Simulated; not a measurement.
Consider IrO2 (1T sheet).

The cell holds 3 atoms: 1 Ir and 2 O. Cell: a = 3.148 Å, b = 3.148 Å, c = 28.793 Å, α = 90.0°, β = 90.0°, γ = 120.0°. Vacuum lies along c.

```xyz
3
Lattice="0.0000 2.2259 2.2259 2.2259 -2.2259 0.0000 16.6236 16.6236 -16.6236" Properties=species:S:1:pos:R:3
Ir    5.3395    5.3395   -5.3395
O     7.3377    5.1118   -5.1118
O     5.5672    5.5672   -3.3412
```

The structure was relaxed with PBE. The structure was generated from a model, not taken from a measurement. The runs that relaxed it are not among those shown. The program's search for lower electronic states was switched off, so nothing shows that the state found is the lowest. Spin-orbit coupling is left out unless a run names it. PAW set soft_2, made with PBE.

A constrained-RPA run (non-magnetic PBE; Ir d + anion p, bands v9 to c2, 6×6×1 mesh, medium accuracy) builds 11 functions on bands 12 eV wide, with 17.0 electrons in the window. The bare on-site interaction is 16.0 eV and the bare J 0.65 eV.

Estimate U, U′ and J.

On the Ir d shell, U = 9.08 eV (57 % of the bare value), U′ = 8.07 eV, J = 0.50 eV.

The parent state is non-magnetic and the interaction static (zero frequency); U depends on the window and the orbitals, so it belongs to this model alone. Spin-orbit coupling, which is strong for atoms this heavy, is left out. A window that holds the anion p bands defines a model with explicit ligands; its U belongs to that model and is not the U of DFT+U.

Cost of the run (SCF and constrained RPA, PBE, IrO2, 3 atoms, k-mesh 12×12×1, cutoff 420 eV, screening k-mesh 6×6×1): 4.9 min of wall time on 4 threads of Arm Neoverse V1, shared host.

[Paths, hosts, dates, memory and timing lines, banners, echoed tables and standing remarks are left out of the program output.]

[Logs are printed without paths, hosts, clocks, repeated set-up lines and the standing remarks that a program may print on its own settings, such as how far it seeks lower states.]

[Runs of the session that timed out or met a known fault of the program may be left out.]

[Hosts, paths, dates, database ids (printed as entryN), source tags and the programs' standing remarks are cut or masked in the printed files.]
